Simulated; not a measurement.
## Alpha-In2S3 ferroelectric layer monolayer in a perpendicular field

Wanted: the out-of-plane response of the alpha-In2S3 ferroelectric layer monolayer. A positive field points along +c.

Calculated with an electronic-structure code; plane-wave DFT, LDA, built-in PAW, in the first sound run; inputs show where later runs differ.

## 1. Starting point

The cell holds 5 atoms: 3 S and 2 In. Its edges and angles: a = 3.940 Å, b = 3.940 Å, c = 24.625 Å, α = 90.0°, β = 90.0°, γ = 120.0°. Vacuum lies along c.

## 2. Relaxation

The starting cell is a guess, so the in-plane lattice and the atoms are relaxed first, with the slab cut off from its images along the normal. The program lengthens the vector along the normal by itself, so c and the volume that it reports differ from the typed ones.

Input file input.yaml:

```yaml
crystal:
  lattice:
    - [3.94, 0.0, 0.0]
    - [-1.97, 3.4121400909, 0.0]
    - [0.0, 0.0, 24.6250659211]
  atoms:
    - { symbol: S, position: [0.0, 0.0, 0.3654812551] }
    - { symbol: In, position: [0.3333333333, 0.6666666667, 0.4157703626] }
    - { symbol: S, position: [0.3333333333, 0.6666666667, 0.5160746627] }
    - { symbol: In, position: [0.6666666667, 0.3333333333, 0.5837574595] }
    - { symbol: S, position: [0.0, 0.0, 0.6345187449] }
  periodic: [true, true, false]
kpoints:
  mp_grid: { grid: [12, 12, 1] }
hamiltonian:
  xc: lda
scf:
  occupations: { method: fermi_dirac, width: 0.05 }
  convergence: { dr2_threshold: 1.0e-09 }
relax:
  f_tol: 0.004
  max_steps: 90
  cell: {}
output:
  write_potential: true
  write_density: true
  volumetric_format: npy
```

The run is started by

```
$ dft run input.yaml --threads 4 --pin off --max-ram 6144MiB --backend cpu --events-out ev --progress --plain --runs-dir out
```

Numbers of over 12 decimals in the logs are rounded to 6 here.

Log:

```text
Warning: crystal.periodic: the lattice vector that does not repeat stood 0.000° off the slab's normal, 24.625 Å along it as the deck builds it. The run solves the slab on a vector along the normal, 37.050 Å long, with every atom where it was (on the deck's vector they left 18.00 Å outside them, and the widest stretch free of ions among them is 2.47 Å). A fractional position that the run reports is one of the run's ce [...]
Warning: relax.cell: scf.convergence.dr2_threshold = 1e-9 eV is looser than the 1.80901951654e-10 eV advised for a relaxation that steers and ends on the stress (1e-10 eV for each atom of the cell: 5, times the square of relax.cell.stress_2d_tol = 0.05 N/m over 16.6 Å (the atoms' height at the walk's start and 5 Å past either face), 3.008e-2 GPa, over a crystal's default 0.05). What an SCF threshold leaves in a stress goes as its square root, and in the free energy as the threshold itself, and one threshold admits the most on a small cell: [figures from the program's tests cut] Set scf.convergence.dr2_threshold to 1.80901951654e-10 eV or tighter. [rest of the remark cut]
crystal.periodic: the lattice vector that does not repeat stood 0.000° off the slab's normal, 24.625 Å along it as the deck builds it. The run solves the slab on a vector along the normal, 37.050 Å long, with every atom where it was (on the deck's vector they left 18.00 Å outside them, and the widest stretch free of ions among them is 2.47 Å). A fractional position that the run reports is one of the run's cell, which [...]
Engine: dft, x86_64-unknown-linux-gnu
Pseudopotentials: kind: paw
Pseudopotential: S, paw, valence charge 6, recommended cutoff 420 eV (normal), S.paw
Pseudopotential: In, paw, valence charge 13, recommended cutoff 420 eV (normal), In.paw
Functional definition: SPW92
  exchange = slater_x
  correlation = pw_c
Crystal: 5 atoms, lattice volume = 498.096 Å³
Basis set: ecut = 420 eV, 9819 PW (Γ)
Bands: 27, of which v1, the nominal top of the filled ones, is band 22 counted from 1 (21 counted from 0)
Symmetry: 6 space group operations
Space group: P3m1 (ITA 156), of the structure as read, at distance tolerance 7.9e-5 Å
k-points: 19 of 144 (time reversal used)
Non-local potential: S, projectors of the file, l = 0: 2, l = 1: 2, l = 2: 2
Non-local potential: In, projectors of the file, l = 0: 2, l = 1: 2, l = 2: 2, l = 3: 2
PAW form: soft (Blöchl's): semilocal exchange-correlation on the pseudo side does not see the compensation charge
PAW frozen core: S, regenerated for the run's functional, and the local potential with it (the file was generated under x = pbe(κ = 0.804, μ = 0.219515), c = pbe(β = 0.066725))
PAW frozen core: In, regenerated for the run's functional, and the local potential with it (the file was generated under x = pbe(κ = 0.804, μ = 0.219515), c = pbe(β = 0.066725))
PAW one-centre angular grid: S, 110 points (default); XC on 64 Gauss nodes
PAW one-centre angular grid: In, 590 points (default); XC on 64 Gauss nodes
Initial density: superposition of atomic densities (neutral atoms: chi_scale 0, normalization atom), corrected by the library's trained network
Initial wavefunctions: pseudopotential atomic-orbital guess
Functional: x = slater, c = lda
SCF iter   1: F=—  HF=-13525.226381 eV  |F-HF|=—  |Δ(HF+E_count)|=         —  Δρ=4.18e-3  dr2=1.01e-1  ethr=1.77e-3  ⟨swp⟩=13.5  Hψ=3764  notcnv=0
preconditioner: auto → Resta (q_TF=auto, 1.821 Å⁻¹)  ε∞=1.8  [insulator: Δε(μ)=0.928 eV  Ē_g=12.589 eV  σ=0.050 eV  W_gap=1.00  n_scr=20 (ndim 8)  ℏωp=11.0 eV  f_vac=0.724  D(μ)=0.00/eV (n_scr^D=0)  ε∞_Penn≈1.8  vacuum switching on, ρ_ref=1.1e-2 e/Å³]
SCF iter   2: F=—  HF=-13525.201473 eV  |F-HF|=—  |Δ(HF+E_count)|=   2.49e-2  Δρ=1.63e-3  dr2=2.09e-2  ethr=2.29e-4  ⟨swp⟩=4.0  Hψ=1250  notcnv=0  defer=11
SCF iter   3: F=—  HF=-13525.199404 eV  |F-HF|=—  |Δ(HF+E_count)|=   2.07e-3  Δρ=9.27e-4  dr2=1.35e-2  ethr=4.76e-5  ⟨swp⟩=3.6  Hψ=1154  notcnv=0  defer=11
SCF iter   4: F=—  HF=-13525.197285 eV  |F-HF|=—  |Δ(HF+E_count)|=   2.12e-3  Δρ=3.34e-4  dr2=7.39e-4  ethr=3.07e-5  ⟨swp⟩=2.4  Hψ=766  notcnv=0  defer=11
SCF iter   5: F=—  HF=-13525.197402 eV  |F-HF|=—  |Δ(HF+E_count)|=   1.17e-4  Δρ=1.76e-4  dr2=1.84e-3  ethr=1.68e-6  ⟨swp⟩=3.2  Hψ=1049  notcnv=0  defer=11
SCF iter   6: F=—  HF=-13525.197235 eV  |F-HF|=—  |Δ(HF+E_count)|=   1.67e-4  Δρ=5.59e-5  dr2=3.38e-5  ethr=1.68e-6  ⟨swp⟩=1.7  Hψ=602  notcnv=0  defer=11
SCF iter   7: F=—  HF=-13525.197241 eV  |F-HF|=—  |Δ(HF+E_count)|=   5.25e-6  Δρ=1.58e-5  dr2=2.65e-6  ethr=7.68e-8  ⟨swp⟩=2.7  Hψ=928  notcnv=0  defer=11
SCF iter   8: F=—  HF=-13525.197215 eV  |F-HF|=—  |Δ(HF+E_count)|=   2.58e-5  Δρ=6.06e-6  dr2=2.22e-7  ethr=6.02e-9  ⟨swp⟩=2.7  Hψ=1028  notcnv=0  defer=11
SCF iter   9: F=—  HF=-13525.197215 eV  |F-HF|=—  |Δ(HF+E_count)|=   2.37e-8  Δρ=1.88e-6  dr2=3.47e-8  ethr=5.04e-10  ⟨swp⟩=3.3  Hψ=1090  notcnv=0  defer=11
SCF iter  10: F=—  HF=-13525.197215 eV  |F-HF|=—  |Δ(HF+E_count)|=   1.71e-9  Δρ=5.52e-7  dr2=1.96e-9  ethr=7.88e-11  ⟨swp⟩=2.8  Hψ=985  notcnv=0  defer=11
SCF iter  11: F=-13525.197215 eV  HF=-13525.197215 eV  |F-HF|=1.67e-10  |Δ(HF+E_count)|=  4.87e-10  Δρ=1.99e-7  dr2=1.37e-10  ethr=2.27e-12  ⟨swp⟩=10.8  Hψ=4128  notcnv=0
SCF 1 converged in 11 iterations: F = -13525.197215 eV  dr2 = 1.37e-10
  greatest PAW one-centre occupation: 0.985 electrons in one spin orbital (limit 2), on the In atom at site 3 (counted from 0), in its partial waves of l = 2
relax step   1: F+E_penalty+E_count = -13525.19721472 eV  Δ(F+E_penalty+E_count) = +0.000e0 eV  max|allowed force component| = 1.045e0 eV/Å  Δτ_max = 0.0000 Å  P = -5.649 N/m  Ω = 498.096 Å³  fix = [c, alpha, beta]  reactions: c -0.000 N/m  (11 SCF iters, accepted)
Crystal: 5 atoms, lattice volume = 484.180 Å³
Basis set: ecut = 420 eV, 9543 PW (Γ)
Initial density: handed on by an earlier stage of this run
Initial wavefunctions: those handed on with the density
iter 1 solved again at ethr=2.74e-4 eV; its pass at ethr=3.10e-3 eV (dr2=1.21e-1 eV) is discarded
SCF iter   1: F=—  HF=-13525.498115 eV  |F-HF|=—  |Δ(HF+E_count)|=         —  Δρ=3.78e-3  dr2=1.22e-1  ethr=2.74e-4  ⟨swp⟩=2.2  Hψ=4200  notcnv=0
preconditioner: auto → Resta (q_TF=auto, 1.829 Å⁻¹)  ε∞=1.7  [insulator: Δε(μ)=1.133 eV  Ē_g=13.010 eV  σ=0.050 eV  W_gap=1.00  n_scr=20 (ndim 8)  ℏωp=11.2 eV  f_vac=0.733  D(μ)=0.00/eV (n_scr^D=0)  ε∞_Penn≈1.7  vacuum switching on, ρ_ref=1.2e-2 e/Å³]
SCF iter   2: F=—  HF=-13525.497381 eV  |F-HF|=—  |Δ(HF+E_count)|=   7.34e-4  Δρ=2.32e-3  dr2=2.44e-1  ethr=2.74e-4  ⟨swp⟩=4.9  Hψ=1319  notcnv=0  defer=5
[...]
SCF iter   5: F=—  HF=-13525.502330 eV  |F-HF|=—  |Δ(HF+E_count)|=   2.59e-5  Δρ=5.53e-5  dr2=1.52e-5  ethr=6.02e-7  ⟨swp⟩=2.3  Hψ=721  notcnv=0
SCF iter   6: F=—  HF=-13525.502330 eV  |F-HF|=—  |Δ(HF+E_count)|=   1.77e-7  Δρ=1.65e-5  dr2=1.10e-6  ethr=3.44e-8  ⟨swp⟩=3.2  Hψ=1024  notcnv=0
SCF iter   7: F=—  HF=-13525.502302 eV  |F-HF|=—  |Δ(HF+E_count)|=   2.76e-5  Δρ=5.53e-6  dr2=1.17e-7  ethr=2.50e-9  ⟨swp⟩=2.7  Hψ=1046  notcnv=0
SCF iter   8: F=—  HF=-13525.502302 eV  |F-HF|=—  |Δ(HF+E_count)|=   2.36e-8  Δρ=1.31e-6  dr2=8.06e-9  ethr=2.67e-10  ⟨swp⟩=2.8  Hψ=1019  notcnv=0
SCF iter   9: F=-13525.502302 eV  HF=-13525.502302 eV  |F-HF|=6.18e-11  |Δ(HF+E_count)|=   2.58e-9  Δρ=3.85e-7  dr2=6.73e-10  ethr=2.27e-12  ⟨swp⟩=9.9  Hψ=4925  notcnv=0
SCF 3 converged in 9 iterations: F = -13525.502302 eV  dr2 = 6.73e-10
relax step   3: F+E_penalty+E_count = -13525.50230217 eV  Δ(F+E_penalty+E_count) = -3.022e-2 eV  max|allowed force component| = 1.700e-1 eV/Å  Δτ_max = 0.0252 Å  P = -0.032 N/m  Ω = 471.514 Å³  energy of the carried Pulay correction = +8.839e-4 eV  fix = [c, alpha, beta]  reactions: c -0.000 N/m  (9 SCF iters, accepted)
[...]
relax step   4: F+E_penalty+E_count = -13525.50484041 eV  Δ(F+E_penalty+E_count) = -2.538e-3 eV  max|allowed force component| = 3.713e-2 eV/Å  Δτ_max = 0.0229 Å  P = -0.010 N/m  Ω = 469.054 Å³  energy of the carried Pulay correction = +9.682e-4 eV  fix = [c, alpha, beta]  reactions: c -0.000 N/m  (9 SCF iters, accepted)
[...]
relax step   5: F+E_penalty+E_count = -13525.50499409 eV  Δ(F+E_penalty+E_count) = -1.537e-4 eV  max|allowed force component| = 6.662e-3 eV/Å  Δτ_max = 0.0039 Å  P = -0.003 N/m  Ω = 468.953 Å³  energy of the carried Pulay correction = +9.716e-4 eV  fix = [c, alpha, beta]  reactions: c -0.000 N/m  (8 SCF iters, accepted)
[...]
relax step   6: F+E_penalty+E_count = -13525.50500100 eV  Δ(F+E_penalty+E_count) = -6.906e-6 eV  max|allowed force component| = 3.095e-3 eV/Å  Δτ_max = 0.0012 Å  P = +0.003 N/m  Ω = 468.855 Å³  energy of the carried Pulay correction = +9.750e-4 eV  fix = [c, alpha, beta]  reactions: c +0.000 N/m  (7 SCF iters, accepted)
Initial wavefunctions: pseudopotential atomic-orbital guess (no wavefunctions were taken with the density)
iter 1 solved again at ethr=3.00e-7 eV; its pass at ethr=3.10e-3 eV (dr2=1.32e-4 eV) is discarded
SCF iter   1: F=—  HF=-13525.503943 eV  |F-HF|=—  |Δ(HF+E_count)|=         —  Δρ=3.20e-5  dr2=7.14e-7  ethr=3.00e-7  ⟨swp⟩=5.7  Hψ=6405  notcnv=0
preconditioner: auto → Resta (q_TF=auto, 1.839 Å⁻¹)  ε∞=1.8  [insulator: Δε(μ)=1.140 eV  Ē_g=13.071 eV  σ=0.050 eV  W_gap=1.00  n_scr=20 (ndim 8)  ℏωp=11.4 eV  f_vac=0.731  D(μ)=0.00/eV (n_scr^D=0)  ε∞_Penn≈1.8  vacuum switching on, ρ_ref=1.2e-2 e/Å³]
SCF iter   2: F=—  HF=-13525.503918 eV  |F-HF|=—  |Δ(HF+E_count)|=   2.44e-5  Δρ=1.53e-5  dr2=1.63e-7  ethr=1.62e-9  ⟨swp⟩=3.5  Hψ=1377  notcnv=0
SCF iter   3: F=—  HF=-13525.503918 eV  |F-HF|=—  |Δ(HF+E_count)|=   8.21e-8  Δρ=2.81e-6  dr2=1.77e-7  ethr=3.71e-10  ⟨swp⟩=3.1  Hψ=975  notcnv=0
SCF iter   4: F=—  HF=-13525.503918 eV  |F-HF|=—  |Δ(HF+E_count)|=   3.56e-9  Δρ=1.88e-6  dr2=1.31e-7  ethr=3.71e-10  ⟨swp⟩=2.5  Hψ=691  notcnv=0
SCF iter   5: F=—  HF=-13525.503918 eV  |F-HF|=—  |Δ(HF+E_count)|=   9.96e-9  Δρ=8.39e-7  dr2=2.40e-8  ethr=2.97e-10  ⟨swp⟩=1.6  Hψ=579  notcnv=0
SCF iter   6: F=—  HF=-13525.503918 eV  |F-HF|=—  |Δ(HF+E_count)|=   2.58e-9  Δρ=2.17e-7  dr2=1.28e-9  ethr=5.47e-11  ⟨swp⟩=2.2  Hψ=796  notcnv=0
SCF iter   7: F=-13525.503918 eV  HF=-13525.503918 eV  |F-HF|=3.64e-11  |Δ(HF+E_count)|=  1.09e-11  Δρ=5.18e-8  dr2=1.40e-11  ethr=2.27e-12  ⟨swp⟩=14.1  Hψ=4429  notcnv=0
SCF 7 converged in 7 iterations: F = -13525.503918 eV  dr2 = 1.40e-11
relax step   7: F+E_penalty+E_count = -13525.50391829 eV  Δ(F+E_penalty+E_count) = +1.083e-3 eV  max|allowed force component| = 3.246e-3 eV/Å  Δτ_max = 0.0000 Å  P = +0.006 N/m  Ω = 468.855 Å³  fix = [c, alpha, beta]  reactions: c +0.000 N/m  stress off target by 5.81e-3 N/m on what of the cell is left free  SCF on the basis re-selected at this cell (its energy is not comparable with the rows above)  (7 SCF iters)
basis re-selected at this cell: Δ(F+E_penalty+E_count) = +1.083e-3 eV, ΔP = +0.002 N/m vs the last step (what re-selecting the basis moved, of the pressure what is left beyond the Pulay correction that the steps carried, after the strain that the cell walked since its last selection, with what the two solves' SCF thresholds leave and, on support functions, any second-order correction that the steps lacked; it is no m [...]
WARN: The output density's exchange-correlation potential varies sharply where the density is thin. Do not read a vacuum level from v_tot or v_xc, or from such a field of the output density. On a cell that repeats whose density bears no net charge and no dipole along the vacuum's axis use v_es (v_loc + v_h of the components); under efield.dipole_correction with no amplitude use v_es + v_field, which holds any externa [...]
SCF converged after 7 iterations
Free energy (F): -13525.503918 eV
Harris-Foulkes:  -13525.503918 eV  (|F-HF|=3.64e-11)
Internal energy: -13525.503917 eV  (E = F + TS)
E sigma→0 (E₀):  -13525.503918 eV
Entropy (-TS):   -0.000001 eV (-0.000 meV/atom)
Fermi energy:    -5.766607 eV
--- Per-component energies (eV) ---
  E_band       = -678.576518
  E_kinetic    = 810.311363
  E_local      = -94430.729236  (includes V_loc(G=0)·N_el)
  E_nonlocal   = 832.259278
  E_hartree    = 46601.680330
  E_xc         = -713.933783
  E_vxc        = -463.259465  (∫ρ·V_xc dr)
  E_paw        = -9742.137350  (= ΣΔE_a)
  E_vpaw       = -630.519360  (= ΣTr[D̂ρ^β])
  E_aug_tail   = 0.000056  (compensation charges beyond the density's cutoff)
  E_ewald      = 43116.016759
  E_core_change = 1.028665  (= ΣΔE_core)
  E_smearing   = -0.000001  (= −TS)
  E_closure    = 0.000000  (closes the sum)
  Σ components = -13525.503918   (vs F -13525.503918, Δ=0.00e0)
--- Forces (eV/Å), atoms counted from 1 ---
  atom   1  S     -0.00000000     0.00000000    -0.00135515
  atom   2  In     0.00000000    -0.00000000     0.00326796
  atom   3  S     -0.00000000     0.00000000    -0.00279966
  atom   4  In     0.00000000     0.00000000     0.00195725
  atom   5  S      0.00000000    -0.00000000    -0.00096199
  max |Σ_I F_I| component: 1.08e-4 eV/Å
--- 2D stress c σ (N/m, compression-positive) ---
        0.005810       0.000000       0.000000
        0.000000       0.005810       0.000000
        0.000000       0.000000       0.000000
  P = ½ c Tr σ = 0.0058 N/m
--- Band table (eV; the first three rows and the last of 19) ---
  k-point 0: bands = [... 18 lower, -6.8904, -6.8904, -6.4460, -6.4460, -5.2669, -3.6358, -2.3398, -1.2746, ... 1 higher]
  k-point 1: bands = [... 18 lower, -7.1118, -7.0393, -6.7055, -6.4159, -4.9315, -3.3246, -2.0283, -1.5978, ... 1 higher]
  k-point 2: bands = [... 18 lower, -7.4496, -7.3573, -7.0005, -6.4066, -4.3766, -2.9858, -2.2261, -1.3837, ... 1 higher]
  k-point 18: bands = [... 18 lower, -8.7890, -8.6449, -7.9092, -6.6794, -3.6687, -3.3419, -1.9799, -1.2030, ... 1 higher]
  the weakly bound empty levels are not read free of the cell's end (no_gap_told)
--- Relaxed structure (6 steps of the walk, 6 accepted, 1 SCFs on fresh bases) ---
  F+E_penalty+E_count = -13525.50391829 eV   max|allowed force component| = 3.246e-3 eV/Å   (the final SCF, on the basis selected at the relaxed cell)
  cell:  # Å, volume = 468.8550 Å³
    - [3.822602, 0, 0]
    - [-1.911301, 3.310470, 0]
    - [0, 0, 37.050132]
  atoms:
    - { symbol: S, position: [4.7703245510594004e-17, 2.2204460492987807e-17, 0.247647] }
    - { symbol: In, position: [0.333333, 0.666667, 0.278575] }
    - { symbol: S, position: [0.333333, 0.666667, 0.342530] }
    - { symbol: In, position: [0.666667, 0.333333, 0.385363] }
    - { symbol: S, position: [4.171726134568076e-17, 2.2204460492987807e-17, 0.417860] }
```

Run time: 60 s. Hardware: 4 threads of AMD EPYC 7R43, shared host; peak memory 0.79 GiB.

The steps of the relaxation:

```tsv
step	energy less that of the first step (eV)	largest force component (eV/Å)	volume (Å³)
1	0.0000	1.0452	498.10
2	-0.2749	0.4278	484.18
3	-0.3051	0.1700	471.51
4	-0.3076	0.0371	469.05
5	-0.3078	0.0067	468.95
6	-0.3078	0.0031	468.85
7*	-0.3067	0.0032	468.85
```

Relaxation steps marked * repeat the geometry before them on a plane-wave basis chosen anew for their cell, so energy and pressure can jump there.

The run keeps the 6 symmetry operations that it works with, so distortions that break them were not tested.

```tsv
cell as run	before	after	change
a (Å)	3.940	3.823	-3.0 %
b (Å)	3.940	3.823	-3.0 %
```

The atoms that moved most (Å, along periodic axes as changes of fractional coordinates times the final cell, across vacuum about the mean position):

```tsv
atom	dx	dy	dz	length
S1	0.000	0.000	0.175	0.175
S5	0.000	0.000	-0.143	0.143
In4	0.000	0.000	-0.097	0.097
In2	0.000	0.000	0.083	0.083
S3	0.000	0.000	-0.018	0.018
```

Final coordinates:

```xyz
5
Lattice="3.8226 0.0000 0.0000 -1.9113 3.3105 0.0000 0.0000 0.0000 37.0501" Properties=species:S:1:pos:R:3
S     0.0000    0.0000    9.1754
In    0.0000    2.2070   10.3212
S     0.0000    2.2070   12.6908
In    1.9113    1.1035   14.2777
S     0.0000    0.0000   15.4818
```

The lattice constant a goes from 3.940 to 3.823 Å.

(Part 1 of 4 ends here.)

[Logs are printed without paths, hosts, clocks, repeated set-up lines and the standing remarks that a program may print on its own settings, such as how far it seeks lower states.]

[Hosts, paths, dates, database ids (printed as entryN), source tags and the programs' standing remarks are cut or masked in the printed files.]

[Maps of the electrostatic potential energy from the program leave out the sawtooth potential of an applied field or a dipole correction, so their vacuum need not be flat; planar profiles and work functions include it.]
